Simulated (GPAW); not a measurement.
Computed results, one entry a study.

```json
{"subject": "A Sn chain with an H atom bridging one bond: relaxation, then transmission at several levels", "lattice_ang": [[9.0, 0.0, 0.0], [0.0, 9.0, 0.0], [0.0, 0.0, 33.2]], "atoms": [["Sn", 0.5, 0.5, 0.0414], ["Sn", 0.5, 0.5, 0.1242], ["Sn", 0.5, 0.5, 0.2071], ["Sn", 0.5, 0.5, 0.2899], ["Sn", 0.5, 0.5, 0.3727], ["Sn", 0.3596, 0.5, 0.4577], ["H", 0.5206, 0.5, 0.5], ["Sn", 0.3596, 0.5, 0.5423], ["Sn", 0.5, 0.5, 0.6273], ["Sn", 0.5, 0.5, 0.7101], ["Sn", 0.5, 0.5, 0.7929], ["Sn", 0.5, 0.5, 0.8758], ["Sn", 0.5, 0.5, 0.9586]], "method": "GPAW LCAO, PAW setups; Landauer transmission from Green's functions with principal layers (ASE), zero bias (and 2 further levels or steps)", "program": "GPAW 26.7.0", "settings_of_one_run": "DZP basis, PBE, grid spacing 0.2 Å, smearing width 0.1 eV, energies (-2, 2, 0.025) eV, broadening 0.0001 eV, 1×1×3 SCF mesh, 14 k-points along the leads, period 8.25 Å, temperature 300 K, bias (0.1, 0.2, 0.5, 1, 1.5, 2) V", "cost": "7 runs, 20 min in all on 1 thread of Arm Neoverse V1, shared host (the runs of this entry)", "notes": "The leads kept an estimated spacing and the cell its length, so the junction may be under some tension or compression. The geometry comes from the orbital basis, which tends to overbind, and kept the symmetry of the start, so a structure of lower symmetry may lie lower. The run had no spin polarisation, so a magnetic state, which chains and small molecules with open shells often have, wasn’t tested. Spin-orbit coupling is left out, which matters for the heavy atoms here. The currents use the zero-bias T(E) throughout, which holds only while the bias is small against the distance to the nearest feature.", "results": {"conductance": "1.92 G₀", "transmission_at_the_fermi_level_mean_of_the_spins": "1.92", "thermopower": "about 0 (under 1.5 μV/K)"}}
```

[Logs are printed without paths, hosts, clocks, repeated set-up lines and the standing remarks that a program may print on its own settings, such as how far it seeks lower states.]

[Hosts, paths, dates, database ids (printed as entryN), source tags and the programs' standing remarks are cut or masked in the printed files.]
